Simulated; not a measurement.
## Relaxing random alloy of the zinc-blende AlAs-InAs line, x = 0.625 (64 atoms)

Wanted: the relaxed structure of random alloy of the zinc-blende AlAs-InAs line, x = 0.625 (64 atoms) and its electronic structure.

Program: an electronic-structure code. Level of theory: Kohn-Sham DFT, PBE, PAW (set soft_2), plane waves. Results are calculated unless marked as measured.

## (1) Starting point

The cell holds 64 atoms: 12 Al, 32 As and 20 In. Cell: a = 12.035 Å, b = 12.035 Å, c = 12.035 Å, α = 90.0°, β = 90.0°, γ = 90.0°. It derives from AlAs (zinc-blende AlAs-InAs) and InAs, repeated 2×2×2. Zinc-blende AlAs-InAs: 64 atoms, 20 of 32 Al sites given to In at random, cell and internal coordinates interpolated linearly between the end members (Vegard's rule); not relaxed, displaced by a Gaussian of 0.02 Å. Lattice constants are starting values near those of PBE.

Limits known from the start: The host structure and its lattice constant were typed by rule, without a check against the phase diagram. Only the Γ point is sampled in the main run, in a cell whose shortest periodic width is 12 Å.

## (2) Single point at the start

A single point comes first, to see the forces before anything moves.

The input, input.yaml:

```yaml
crystal:
  lattice:
    - [12.035, 0.0, 0.0]
    - [0.0, 12.035, 0.0]
    - [0.0, 0.0, 12.035]
  atoms:
    - { symbol: Al, position: [0.0027, 0.99898, 0.99912] }
    - { symbol: As, position: [0.12322, 0.12644, 0.12118] }
    - { symbol: In, position: [0.0029, 0.24874, 0.25053] }
    - { symbol: As, position: [0.12459, 0.37743, 0.37158] }
    - { symbol: In, position: [0.24946, 0.99936, 0.25188] }
    - { symbol: As, position: [0.37317, 0.12471, 0.37354] }
    - { symbol: In, position: [0.25007, 0.25097, 0.99817] }
    - { symbol: As, position: [0.3769, 0.3765, 0.12584] }
    - { symbol: In, position: [0.0015, 0.99886, 0.4998] }
    - { symbol: As, position: [0.12344, 0.12455, 0.62588] }
    - { symbol: Al, position: [0.99885, 0.24934, 0.74886] }
    - { symbol: As, position: [0.1236, 0.37388, 0.87498] }
    - { symbol: In, position: [0.24814, 0.00039, 0.75276] }
    - { symbol: As, position: [0.37623, 0.12468, 0.87352] }
    - { symbol: In, position: [0.24876, 0.25281, 0.50008] }
    - { symbol: As, position: [0.37394, 0.37532, 0.62849] }
    - { symbol: Al, position: [0.0002, 0.50103, 0.0005] }
    - { symbol: As, position: [0.12441, 0.6231, 0.12442] }
    - { symbol: Al, position: [0.99965, 0.75097, 0.25139] }
    - { symbol: As, position: [0.12655, 0.87547, 0.37647] }
    - { symbol: In, position: [0.24875, 0.50208, 0.25085] }
    - { symbol: As, position: [0.3745, 0.62581, 0.37487] }
    - { symbol: In, position: [0.25188, 0.75253, 0.00363] }
    - { symbol: As, position: [0.37268, 0.8726, 0.12416] }
    - { symbol: In, position: [0.00027, 0.50146, 0.50052] }
    - { symbol: As, position: [0.12164, 0.62449, 0.62638] }
    - { symbol: In, position: [0.00038, 0.75127, 0.74963] }
    - { symbol: As, position: [0.12467, 0.87531, 0.87568] }
    - { symbol: In, position: [0.25033, 0.5002, 0.74889] }
    - { symbol: As, position: [0.37563, 0.6252, 0.87688] }
    - { symbol: Al, position: [0.25199, 0.75031, 0.49938] }
    - { symbol: As, position: [0.37394, 0.8757, 0.62513] }
    - { symbol: Al, position: [0.49943, 7.0e-05, 0.99897] }
    - { symbol: As, position: [0.62616, 0.12426, 0.12703] }
    - { symbol: In, position: [0.50067, 0.25099, 0.24818] }
    - { symbol: As, position: [0.62528, 0.37623, 0.37342] }
    - { symbol: In, position: [0.74956, 5.0e-05, 0.24772] }
    - { symbol: As, position: [0.87552, 0.12641, 0.37357] }
    - { symbol: In, position: [0.75058, 0.24782, 0.99994] }
    - { symbol: As, position: [0.87231, 0.37686, 0.12568] }
    - { symbol: In, position: [0.49996, 0.99871, 0.50212] }
    - { symbol: As, position: [0.62827, 0.12191, 0.62705] }
    - { symbol: In, position: [0.5027, 0.25056, 0.74801] }
    - { symbol: As, position: [0.62643, 0.3747, 0.874] }
    - { symbol: Al, position: [0.74796, 0.00091, 0.75132] }
    - { symbol: As, position: [0.87396, 0.12587, 0.8731] }
    - { symbol: In, position: [0.75133, 0.25008, 0.49969] }
    - { symbol: As, position: [0.87483, 0.37644, 0.62625] }
    - { symbol: In, position: [0.50088, 0.50023, 0.00013] }
    - { symbol: As, position: [0.62603, 0.62539, 0.12613] }
    - { symbol: Al, position: [0.49948, 0.74595, 0.25173] }
    - { symbol: As, position: [0.62863, 0.87573, 0.37483] }
    - { symbol: Al, position: [0.74977, 0.4998, 0.25003] }
    - { symbol: As, position: [0.87314, 0.62414, 0.37334] }
    - { symbol: Al, position: [0.75041, 0.74951, 0.00082] }
    - { symbol: As, position: [0.87471, 0.87664, 0.12535] }
    - { symbol: In, position: [0.50364, 0.49685, 0.49892] }
    - { symbol: As, position: [0.6265, 0.6292, 0.62459] }
    - { symbol: Al, position: [0.50007, 0.74962, 0.75221] }
    - { symbol: As, position: [0.62452, 0.87613, 0.87447] }
    - { symbol: Al, position: [0.74789, 0.50052, 0.75084] }
    - { symbol: As, position: [0.87715, 0.62482, 0.87397] }
    - { symbol: In, position: [0.75094, 0.7504, 0.50047] }
    - { symbol: As, position: [0.87488, 0.87693, 0.62561] }
kpoints:
  mp_grid: { grid: [1, 1, 1] }
hamiltonian:
  xc: pbe
scf:
  occupations: { method: fermi_dirac, width: 0.025 }
output:
  forces: true
```

On the command line:

```console
$ dft run input.yaml --threads 4 --pin off --max-ram 8192MiB --backend cpu --events-out ev --progress --plain --runs-dir out
```

Numbers of over 12 decimals in the logs are rounded to 6 here.

What it wrote:

```text
Engine: dft, aarch64-unknown-linux-gnu
Pseudopotentials: kind: paw
Pseudopotential: Al, paw, valence charge 3, recommended cutoff 420 eV (normal), Al.paw
Pseudopotential: As, paw, valence charge 15, recommended cutoff 420 eV (normal), As.paw
Pseudopotential: In, paw, valence charge 13, recommended cutoff 420 eV (normal), In.paw
Functional definition: PBE
  parameter kappa = 0.804
  parameter beta = 0.066725
  exchange = pbe_x(kappa = kappa, mu = beta*pi^2/3)
  correlation = pbe_c(beta = beta)
Crystal: 64 atoms, lattice volume = 1743.164 Å³
Basis set: ecut = 420 eV, 34049 PW (Γ), exchange–correlation on 162×162×162 points (8 copies of the dense FFT grid, shifted against one another)
Bands: 452, of which v1, the nominal top of the filled ones, is band 388 counted from 1 (387 counted from 0)
Symmetry: 1 space group operations
Space group: P1 (ITA 1), of the structure as read, at distance tolerance 1.2e-4 Å
k-points: 1
Non-local potential: Al, projectors of the file, l = 0: 2, l = 1: 2, l = 2: 1
Non-local potential: As, projectors of the file, l = 0: 2, l = 1: 2, l = 2: 3, l = 3: 1
Non-local potential: In, projectors of the file, l = 0: 2, l = 1: 2, l = 2: 2, l = 3: 2
PAW form: soft (Blöchl's): semilocal exchange-correlation on the pseudo side does not see the compensation charge
PAW one-centre angular grid: Al, 110 points (default); XC on 64 Gauss nodes
PAW one-centre angular grid: As, 590 points (default); XC on 64 Gauss nodes
PAW one-centre angular grid: In, 590 points (default); XC on 64 Gauss nodes
Initial density: superposition of atomic densities (neutral atoms: chi_scale 0, normalization atom), corrected by the library's trained network
Initial wavefunctions: pseudopotential atomic-orbital guess
Functional: x = pbe(κ = 0.804, μ = 0.219515), c = pbe(β = 0.066725)
SCF iter   1: F=—  HF=-273816.459893 eV  |F-HF|=—  |Δ(HF+E_count)|=         —  Δρ=1.03e-3  dr2=3.64e-2  ethr=1.77e-3  ⟨swp⟩=6.0  Hψ=1735  notcnv=0  defer=15
preconditioner: auto → LDOS  [insulator: Δε(μ)=0.141 eV  Ē_g=12.128 eV  σ=0.025 eV  W_gap=0.89  n_scr=388 (ndim 8)  ℏωp=19.0 eV  f_vac=0.075  D(μ)=10.75/eV (n_scr^D=32)  ε∞_Penn≈3.5  β→1.0]
SCF iter   2: F=—  HF=-273816.448869 eV  |F-HF|=—  |Δ(HF+E_count)|=   1.10e-2  Δρ=4.21e-4  dr2=8.51e-3  ethr=4.69e-6  ⟨swp⟩=2.0  Hψ=870  notcnv=0  defer=56
SCF iter   3: F=—  HF=-273816.447425 eV  |F-HF|=—  |Δ(HF+E_count)|=   1.44e-3  Δρ=2.21e-4  dr2=3.21e-3  ethr=1.10e-6  ⟨swp⟩=2.0  Hψ=781  notcnv=0  defer=54
automatic band count: iteration 3 solves 450 bands in place of 452: the levels show a gap, and the empty bands left out lie too high to hold charge; the band table lists the bands solved (type scf.n_extra_bands for more)
SCF iter   4: F=—  HF=-273816.446647 eV  |F-HF|=—  |Δ(HF+E_count)|=   7.77e-4  Δρ=5.08e-5  dr2=1.16e-4  ethr=4.13e-7  ⟨swp⟩=2.0  Hψ=616  notcnv=0  defer=54
SCF iter   5: F=—  HF=-273816.446592 eV  |F-HF|=—  |Δ(HF+E_count)|=   5.50e-5  Δρ=1.34e-5  dr2=1.08e-5  ethr=1.49e-8  ⟨swp⟩=2.0  Hψ=650  notcnv=0  defer=54
SCF iter   6: F=—  HF=-273816.448086 eV  |F-HF|=—  |Δ(HF+E_count)|=   1.49e-3  Δρ=3.68e-6  dr2=4.56e-7  ethr=1.39e-9  ⟨swp⟩=2.0  Hψ=625  notcnv=0  defer=54
SCF iter   7: F=-273816.448086 eV  HF=-273816.448086 eV  |F-HF|=9.02e-9  |Δ(HF+E_count)|=   4.49e-8  Δρ=1.28e-6  dr2=4.06e-8  ethr=1.29e-11  ⟨swp⟩=4.0  Hψ=1315  notcnv=0
SCF 1 converged in 7 iterations: F = -273816.448086 eV  dr2 = 4.06e-8
  greatest PAW one-centre occupation: 0.999 electrons in one spin orbital (limit 2), on the As atom at site 15 (counted from 0), in its partial waves of l = 2
SCF converged after 7 iterations
Free energy (F): -273816.448086 eV
Harris-Foulkes:  -273816.448086 eV  (|F-HF|=9.02e-9)
Internal energy: -273816.420162 eV  (E = F + TS)
E sigma→0 (E₀):  -273816.434124 eV
Entropy (-TS):   -0.027924 eV (-0.436 meV/atom)
Fermi energy:    6.875493 eV
--- Per-component energies (eV) ---
  E_band       = -9887.828142
  E_kinetic    = 8431.180334
  E_local      = -98143.045310  (includes V_loc(G=0)·N_el)
  E_nonlocal   = -13985.502622
  E_hartree    = 48697.129418
  E_xc         = -7298.330982
  E_vxc        = -4846.652483  (∫ρ·V_xc dr)
  E_paw        = -147463.375236  (= ΣΔE_a)
  E_vpaw       = 1261.921630  (= ΣTr[D̂ρ^β])
  E_aug_tail   = 0.000780  (compensation charges beyond the density's cutoff)
  E_ewald      = -64054.476544
  E_smearing   = -0.027924  (= −TS)
  E_closure    = 0.000000  (closes the sum)
  Σ components = -273816.448086   (vs F -273816.448086, Δ=0.00e0)
--- Forces (eV/Å), atoms counted from 1 ---
  atom   1  Al    -0.28340717     0.09734870    -0.05776430
  atom   2  As    -0.28736239    -0.92281651    -0.35708333
  atom   3  In    -0.37502224     0.22851092    -0.27382442
  atom   4  As     0.01009290    -0.10317785     0.43349421
  atom   5  In    -0.10158593     0.11197864    -0.49304154
  atom   6  As     0.29842755     0.20266321     0.28870495
  atom   7  In     0.22361276     0.00184304     0.10848793
  atom   8  As    -0.33512803    -0.01847784    -0.11046936
  atom   9  In    -0.29420910     0.20019216     0.00779760
  atom  10  As    -0.46281516     0.80004422     0.53833288
  atom  11  Al    -0.02447141     0.05257221     0.05528460
  atom  12  As    -1.21561675     0.19347671    -0.13732449
  atom  13  In     0.08974053    -0.00039102    -0.18383469
  atom  14  As     0.68159486    -0.45981367     0.72255465
[...]
atom  63  In     0.19997886     0.13280553    -0.09997981
  atom  64  As    -0.67478357     0.57592464     0.64536212
  max |Σ_I F_I| component: 1.47e-5 eV/Å
```

Run time: 17 s. Hardware: 4 threads of Arm Neoverse V2, shared host; peak memory 2.4 GiB.

Read from the output:

* free energy: -273816.4481 eV
* free energy per atom: -4278.3820 eV/atom
* SCF cycles: 7
* r.m.s. force component: 0.4794 eV/Å
* longest force: 1.911 eV/Å
* Fermi energy: 6.875 eV

The r.m.s. force component of 0.48 eV/Å sets the starting point.

Length of the force by element:

```csv
element,coordination,atoms,mean length of the force (eV/Å),spread,least,most
Al,all,12,0.205,0.0926,0.0801,0.414
As,all,32,1.06,0.396,0.180,1.91
In,all,20,0.330,0.171,0.0964,0.789
```

## (3) Cell and atoms relaxed

Cell and atoms are freed together, to release stress as well as forces.

input.yaml, as its differences from that of step 2:

```diff
@@ -15 +15,5 @@
   forces: true
+relax:
+  f_tol: 0.04
+  max_steps: 150
+  cell: {}
```

What it wrote:

```text
[...]
Crystal: 64 atoms, lattice volume = 1743.164 Å³
Basis set: ecut = 420 eV, 34049 PW (Γ), exchange–correlation on 162×162×162 points (8 copies of the dense FFT grid, shifted against one another)
Bands: 466, of which v1, the nominal top of the filled ones, is band 388 counted from 1 (387 counted from 0)
Symmetry: 1 space group operations
[...]
k-points: 1
[...]
SCF iter   1: F=—  HF=-273816.459632 eV  |F-HF|=—  |Δ(HF+E_count)|=         —  Δρ=1.03e-3  dr2=3.65e-2  ethr=1.77e-3  ⟨swp⟩=6.0  Hψ=1802  notcnv=0  defer=17
[...]
SCF iter   7: F=-273816.448086 eV  HF=-273816.448086 eV  |F-HF|=9.60e-9  |Δ(HF+E_count)|=   5.36e-8  Δρ=1.27e-6  dr2=4.02e-8  ethr=1.29e-11  ⟨swp⟩=4.0  Hψ=1328  notcnv=0
SCF 1 converged in 7 iterations: F = -273816.448086 eV  dr2 = 4.02e-8
[...]
relax step   1: F+E_penalty+E_count = -273816.44808608 eV  Δ(F+E_penalty+E_count) = +0.000e0 eV  max|allowed force component| = 1.771e0 eV/Å  Δτ_max = 0.0000 Å  P = +0.433 GPa  Ω = 1743.164 Å³  (7 SCF iters, dr2 threshold 1.00e-7 eV, accepted)
[...]
relax step   2: F+E_penalty+E_count = -273819.13794360 eV  Δ(F+E_penalty+E_count) = -2.690e0 eV  max|allowed force component| = 2.212e-1 eV/Å  Δτ_max = 0.1948 Å  P = -0.560 GPa  Ω = 1755.324 Å³  energy of the carried Pulay correction = -2.448e-3 eV  (7 SCF iters, dr2 threshold 6.40e-6 eV, accepted)
[...]
relax step   3: F+E_penalty+E_count = -273819.28386268 eV  Δ(F+E_penalty+E_count) = -1.459e-1 eV  max|allowed force component| = 8.980e-2 eV/Å  Δτ_max = 0.0676 Å  P = -0.040 GPa  Ω = 1736.251 Å³  energy of the carried Pulay correction = +1.399e-3 eV  (7 SCF iters, dr2 threshold 3.06e-6 eV, accepted)
[...]
relax step   4: F+E_penalty+E_count = -273819.29758803 eV  Δ(F+E_penalty+E_count) = -1.373e-2 eV  max|allowed force component| = 1.074e-2 eV/Å  Δτ_max = 0.0198 Å  P = +0.005 GPa  Ω = 1734.755 Å³  energy of the carried Pulay correction = +1.703e-3 eV  (6 SCF iters, dr2 threshold 5.04e-7 eV, accepted)
[...]
relax step   5: F+E_penalty+E_count = -273819.29587703 eV  Δ(F+E_penalty+E_count) = +1.711e-3 eV  max|allowed force component| = 1.075e-2 eV/Å  Δτ_max = 0.0000 Å  P = +0.004 GPa  Ω = 1734.755 Å³  stress off target by 1.19e-2 GPa  SCF on the basis re-selected at this cell (its energy is not comparable with the rows above)  (6 SCF iters)
basis re-selected at this cell: Δ(F+E_penalty+E_count) = +1.711e-3 eV, ΔP = -0.001 GPa vs the last step (what re-selecting the basis moved, of the pressure what is left beyond the Pulay correction that the steps carried, after the strain that the cell walked since its last selection, [...]
SCF converged after 6 iterations
Free energy (F): -273819.295877 eV
[...]
Internal energy: -273819.285883 eV  (E = F + TS)
E sigma→0 (E₀):  -273819.290880 eV
Entropy (-TS):   -0.009994 eV (-0.156 meV/atom)
Fermi energy:    6.915261 eV
[...]
--- Forces (eV/Å), atoms counted from 1 ---
  atom   1  Al    -0.00560077    -0.00821959    -0.00398841
  atom   2  As     0.00508892     0.00169487     0.00502778
  atom   3  In    -0.00270090     0.00396098    -0.00009267
  atom   4  As     0.00277358    -0.00336659    -0.00051495
  atom   5  In     0.00046244    -0.00075615    -0.00257860
  atom   6  As     0.00296716     0.00317748    -0.00199043
  atom   7  In    -0.00326925    -0.00313275     0.00747532
  atom   8  As     0.00167465    -0.00018300     0.00104857
  atom   9  In    -0.00420251     0.00097380     0.00286292
  atom  10  As     0.00333562     0.00079853    -0.00151952
  atom  11  Al    -0.01075066    -0.00286567    -0.00026059
  atom  12  As     0.00430563     0.00237350    -0.00121188
  atom  13  In    -0.00416197    -0.00311740     0.00086762
  atom  14  As     0.00362660     0.00234889     0.00053860
[...]
atom  63  In    -0.00443399     0.00304876    -0.00123562
  atom  64  As     0.00213745     0.00166852    -0.00435819
  max |Σ_I F_I| component: 1.40e-6 eV/Å
--- Stress (GPa, compression-positive) ---
        0.002060      -0.000875      -0.001319
       -0.000875       0.007577      -0.006686
       -0.001319      -0.006686       0.001418
  P = ⅓ Tr σ = 0.0037 GPa (0.037 kbar)
--- Relaxed structure (4 steps of the walk, 4 accepted, 1 SCFs on fresh bases) ---
  F+E_penalty+E_count = -273819.29587703 eV   max|allowed force component| = 1.075e-2 eV/Å   (the final SCF, on the basis selected at the relaxed cell)
  cell:  # Å, volume = 1734.7546 Å³
    - [12.014860, 0.00143249, 0.00111702]
    - [0.00143249, 12.017179, 0.00231749]
    - [0.00111702, 0.00231749, 12.014808]
  atoms:
    - { symbol: Al, position: [-0.00408806, 0.997468, 0.997699] }
    - { symbol: As, position: [0.115802, 0.114919, 0.118143] }
    - { symbol: In, position: [-0.00291895, 0.251803, 0.245144] }
    - { symbol: As, position: [0.124586, 0.375575, 0.374162] }
[...]
- { symbol: As, position: [0.866278, 0.879908, 0.632112] }
```

It took 97 s on 4 threads; peak memory 2.5 GiB; 6.2 min of CPU time.

The steps of the relaxation:

```csv
step,energy less that of the first step (eV),largest force component (eV/Å),pressure (GPa),volume (Å³)
1,0.0000,1.7707,0.43,1743.16
2,-2.6899,0.2212,-0.56,1755.32
3,-2.8358,0.0898,-0.04,1736.25
4,-2.8495,0.0107,0.01,1734.75
5*,-2.8478,0.0108,0.00,1734.75
```

Relaxation steps marked * repeat the geometry before them on a plane-wave basis chosen anew for their cell, so energy and pressure can jump there.

```
     cell as run  before   after  change
           a (Å)  12.035  12.015  -0.2 %
           b (Å)  12.035  12.017  -0.1 %
           c (Å)  12.035  12.015  -0.2 %
           α (°)   90.00   89.98  -0.0 %
           β (°)   90.00   89.99  -0.0 %
           γ (°)   90.00   89.99  -0.0 %
volume (Å³/atom)   27.24   27.11  -0.5 %
```

The atoms that moved most (Å, as changes of fractional coordinates times the final cell):

| atom | dx | dy | dz | length |
| --- | --- | --- | --- | --- |
| As24 | 0.224 | 0.015 | -0.002 | 0.224 |
| As58 | 0.016 | -0.043 | 0.200 | 0.206 |
| As20 | -0.047 | -0.193 | -0.029 | 0.201 |
| As32 | 0.001 | -0.195 | 0.025 | 0.197 |
| As56 | 0.089 | -0.118 | -0.121 | 0.191 |
| As12 | -0.179 | 0.051 | 0.021 | 0.187 |
| As26 | 0.094 | 0.127 | -0.095 | 0.185 |
| As22 | 0.028 | 0.180 | -0.030 | 0.184 |

The relaxation changed the energy by -44.5 meV/atom, and atoms moved by 0.12 Å r.m.s., 0.22 Å at most.

## (4) Distances and neighbours after relaxation

Bonds before and after, by the cutoffs listed below:

```
 pair  bonds before  bonds after  mean before (Å)  mean after (Å)  spread before (Å)  spread after (Å)
As-In            80           80            2.607           2.662              0.027             0.016
As-Al            48           48            2.604           2.508              0.026             0.022
```

Density 4.80 g/cm³, 27.11 Å³ an atom.

Pair distribution functions g(r), in bins of 0.2 Å:

| r (Å) | total | As-As | As-In | As-Al | In-In | In-Al | Al-Al |
| --- | --- | --- | --- | --- | --- | --- | --- |
| 2.40 | 0.88 | 0.00 | 0.00 | 4.70 | 0.00 | 0.00 | 0.00 |
| 2.60 | 5.39 | 0.00 | 11.85 | 9.00 | 0.00 | 0.00 | 0.00 |
| 2.80 | 0.09 | 0.00 | 0.29 | 0.00 | 0.00 | 0.00 | 0.00 |
| 3.00 | 0.00 | 0.00 | 0.00 | 0.00 | 0.00 | 0.00 | 0.00 |
| 3.20 | 0.00 | 0.00 | 0.00 | 0.00 | 0.00 | 0.00 | 0.00 |
| 3.40 | 0.00 | 0.00 | 0.00 | 0.00 | 0.00 | 0.00 | 0.00 |
| 3.60 | 0.00 | 0.00 | 0.00 | 0.00 | 0.00 | 0.00 | 0.00 |
| 3.80 | 0.00 | 0.00 | 0.00 | 0.00 | 0.00 | 0.00 | 0.00 |
| 4.00 | 0.81 | 3.16 | 0.00 | 0.00 | 0.00 | 0.17 | 0.00 |
| 4.20 | 4.17 | 5.54 | 0.00 | 0.00 | 9.00 | 11.96 | 14.29 |
| 4.40 | 2.14 | 5.43 | 0.00 | 0.00 | 5.31 | 1.99 | 1.02 |
| 4.60 | 0.07 | 0.26 | 0.00 | 0.00 | 0.00 | 0.00 | 0.00 |
| 4.80 | 1.51 | 0.00 | 2.72 | 3.52 | 0.00 | 0.00 | 0.00 |
| 5.00 | 2.95 | 0.00 | 6.16 | 5.47 | 0.00 | 0.00 | 0.00 |
| 5.20 | 0.76 | 0.00 | 1.54 | 1.49 | 0.00 | 0.00 | 0.00 |
| 5.40 | 0.00 | 0.00 | 0.00 | 0.00 | 0.00 | 0.00 | 0.00 |
| 5.60 | 0.00 | 0.00 | 0.00 | 0.00 | 0.00 | 0.00 | 0.00 |
| 5.80 | 0.33 | 0.87 | 0.00 | 0.00 | 0.30 | 0.59 | 0.28 |
| 6.00 | 1.11 | 1.79 | 0.00 | 0.00 | 2.77 | 2.62 | 2.41 |
| 6.20 | 0.35 | 0.91 | 0.00 | 0.00 | 0.36 | 0.61 | 0.51 |
| 6.40 | 1.06 | 0.00 | 1.94 | 2.45 | 0.00 | 0.00 | 0.00 |
| 6.60 | 1.69 | 0.00 | 3.48 | 3.20 | 0.00 | 0.00 | 0.00 |
| 6.80 | 0.27 | 0.00 | 0.59 | 0.44 | 0.00 | 0.00 | 0.00 |
| 7.00 | 0.07 | 0.27 | 0.00 | 0.00 | 0.00 | 0.00 | 0.00 |
| 7.20 | 1.36 | 3.24 | 0.00 | 0.00 | 2.16 | 1.91 | 3.29 |
| 7.40 | 2.98 | 4.72 | 0.00 | 0.00 | 6.89 | 7.95 | 5.61 |
| 7.60 | 0.89 | 1.32 | 0.98 | 1.11 | 0.24 | 0.15 | 0.00 |
| 7.80 | 1.76 | 0.02 | 3.57 | 3.42 | 0.00 | 0.00 | 0.00 |

Bonds by pair of elements; cutoffs follow the first minimum of g(r), held within bounds set by covalent radii, and pairs that aren't listed don't count as bonded:

```csv
pair A-B,cutoff (Å),bonds,mean length (Å),spread (Å),shortest (Å),B about A,A about B
As-In,3.08,80,2.66,0.016,2.62,2.5,4
As-Al,2.93,48,2.51,0.022,2.46,1.5,4
```

How many atoms have how many bonded neighbours:

| element | mean | 4 |
| --- | --- | --- |
| Al | 4 | 12 |
| As | 4 | 32 |
| In | 4 | 20 |

Bond angles, per cent of each kind in bins of 5°:

```csv
angle (°),As-In-As,Al-As-In,In-As-In,As-Al-As,Al-As-Al
100–105,4.2,2.3,15.8,1.4,0.0
105–110,55.8,45.5,69.7,52.8,14.3
110–115,37.5,50.0,14.5,44.4,75.0
115–120,2.5,2.3,0.0,1.4,10.7
```

Bond angles (no mean is given where the spread exceeds 20°):

```
   angle  count  mean (°)  spread (°)
As-In-As    120       110         2.5
Al-As-In     88       110         2.4
In-As-In     76       108         2.4
As-Al-As     72       110         2.5
Al-As-Al     28       112         2.3
```

Rings of the network by King's shortest-path rule, up to 12 atoms, one path for each pair of neighbours; H, halogens, alkali and alkaline-earth atoms are left out, and the last column divides by all other atoms, bonded or not:

```
ring size (atoms)  rings  per network atom
                6    127              1.98
```

For some of the pairs, g(r) has its first main peak near 4.32 Å (As-As), 2.66 Å (As-In), 2.51 Å (As-Al), 4.28 Å (In-In), 4.24 Å (In-Al) and 4.19 Å (Al-Al). With the cutoffs above, all Al atoms have 4, all As atoms have 4 and all In atoms have 4 bonded neighbours. The As-In-As angle averages 110° with a spread of 2°. All rings counted have 6 atoms.

[end of part 1 of 3]

[Logs are printed without paths, hosts, clocks, repeated set-up lines and the standing remarks that a program may print on its own settings, such as how far it seeks lower states.]

[Hosts, paths, dates, database ids (printed as entryN), source tags and the programs' standing remarks are cut or masked in the printed files.]
